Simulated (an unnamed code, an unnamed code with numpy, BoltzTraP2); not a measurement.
# Calculated records

```json
{"subject": "KLuSe2 (invented, CuAu-ordered zincblende type): polar coupling, polarons and model mobilities", "lattice_ang": [[4.344, 0.0, 0.0], [0.0, 4.344, 0.0], [0.0, 0.0, 7.6736]], "atoms": [["K", 1.0, 0.0, 1.0], ["Lu", 0.5, 0.5, 0.5], ["Se", 1.0, 0.5, 0.3008], ["Se", 0.5, 0.0, 0.6992]], "method": "DFT PBEsol, scalar-relativistic, plane waves, PAW", "program": "unnamed code and the unnamed code with numpy post-processing", "settings_of_one_run": "cutoff 420 eV, 6×6×4 k-mesh, fixed occupations", "cost": "3 runs, 3.2 min in all on 2 threads of Intel Xeon 6975P-C (Granite Rapids), shared host (the runs of this entry)", "notes": "The structure was built from a prototype and need not be the compound’s stable phase. The continuum model cannot tell whether a carrier traps itself on a few atoms, as holes do in many halides and oxides. These are closed-form models on parabolic, isotropic bands, good for trends. They leave out intervalley, optical deformation and piezoelectric scattering, so where polar coupling is weak the mobilities can be several times too high, for holes up to ten times. Semilocal functionals usually give gaps that are too small, and light masses that are too light along with them. Spin–orbit coupling is left out, which can shift and split bands of the heavier elements. The structure was built on a prototype and is not known to exist; its stability against other structures was not tested.", "results": {"electron_polaron": "α = 1.37, binding 35.3 meV, Hellwarth mobility (polar modes) 56.7 cm²/Vs at 300 K", "hole_polaron": "α = 4.97, binding 137 meV, Hellwarth mobility (polar modes) 0.957 cm²/Vs at 300 K"}}
```

[Launcher and loader lines and one remark on files are left out of these logs.]

[Logs are printed without paths, hosts, clocks, repeated set-up lines and the standing remarks that a program may print on its own settings, such as how far it seeks lower states.]

[Hosts, paths, dates, database ids (printed as entryN), source tags and the programs' standing remarks are cut or masked in the printed files.]
